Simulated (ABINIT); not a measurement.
Entries from a set of simulations; values are calculated unless marked as measured.

```xyz
4
Lattice="5.513 0.000 0.000 0.000 5.513 0.000 0.000 0.000 5.513" Properties=species:S:1:pos:R:3 pbc="T T T" subject="GaI3 (Pm-3m): zone-centre phonons" method="DFT LDA, scalar-relativistic, plane waves, HGH norm-conserving pseudopotentials" program="ABINIT 10.8.3" settings_of_one_run="cutoff 20 Ha, 6×6×6 k-mesh, nonlocal form Legendre, Gaussian occupations, smearing width 0.01 Ha, q point (0, 0, 0), tolvrs 1.00e-10" notes="The structure was built from a prototype and need not be the compound’s stable phase. The program’s warnings: Pseudopotential file pspxc: 1, not equal TO input ixc: 7 
. Spin-orbit coupling is left out, which can matter for the heavy elements here. The HGH files keep few electrons and have no core correction, which is cheap but rough for Ga. In a metal the frequencies hang on the k mesh and the smearing, most of all near Kohn anomalies." space_group_after_relaxation="Pm-3m" volume_per_atom="41.9 Å³" highest_optical_zone_centre_mode_no_lo_to_term="94.2 cm⁻¹" lowest_optical_zone_centre_mode="-71.6 cm⁻¹" imaginary_optical_modes_at_the_zone_centre_no_q_mesh_in_this_session="yes"
Ga    0.000    0.000    0.000
I     2.756    0.000    0.000
I     0.000    2.756    0.000
I     0.000    0.000    2.756
```

Measured cost of this study's runs, whether or not they are used above (ABINIT, LDA, GaI3, 4 atoms), on shared hosts:

| run | k-mesh | cutoff | hardware | wall time |
| --- | --- | --- | --- | --- |
| single point | 4×4×4 | 20 Ha | 4 MPI ranks of Arm Neoverse N1 | 15 s |
| relax cell and atoms | 4×4×4 | 21 Ha | 4 MPI ranks of Arm Neoverse N1 | 63 s |
| relax cell and atoms | 6×6×6 | 26 Ha | 4 MPI ranks of Arm Neoverse N1 | 2.3 min |
| single point | 6×6×6 | 20 Ha | 4 MPI ranks of Arm Neoverse N1 | 36 s |
| zone-centre linear response | 6×6×6 | 20 Ha | 4 MPI ranks of Arm Neoverse N1 | 4 min |
| zone-centre analysis | 6×6×6 | 20 Ha | 1 thread of Arm Neoverse N1 | 0.55 s |

Each time is that of one step. Some steps read the files of earlier runs, which need not all be listed here.

[Host names and launcher messages were left out of these logs when they were recorded.]

[Logs are printed without paths, hosts, clocks, repeated set-up lines and the standing remarks that a program may print on its own settings, such as how far it seeks lower states.]

[Hosts, paths, dates, database ids (printed as entryN), source tags and the programs' standing remarks are cut or masked in the printed files.]
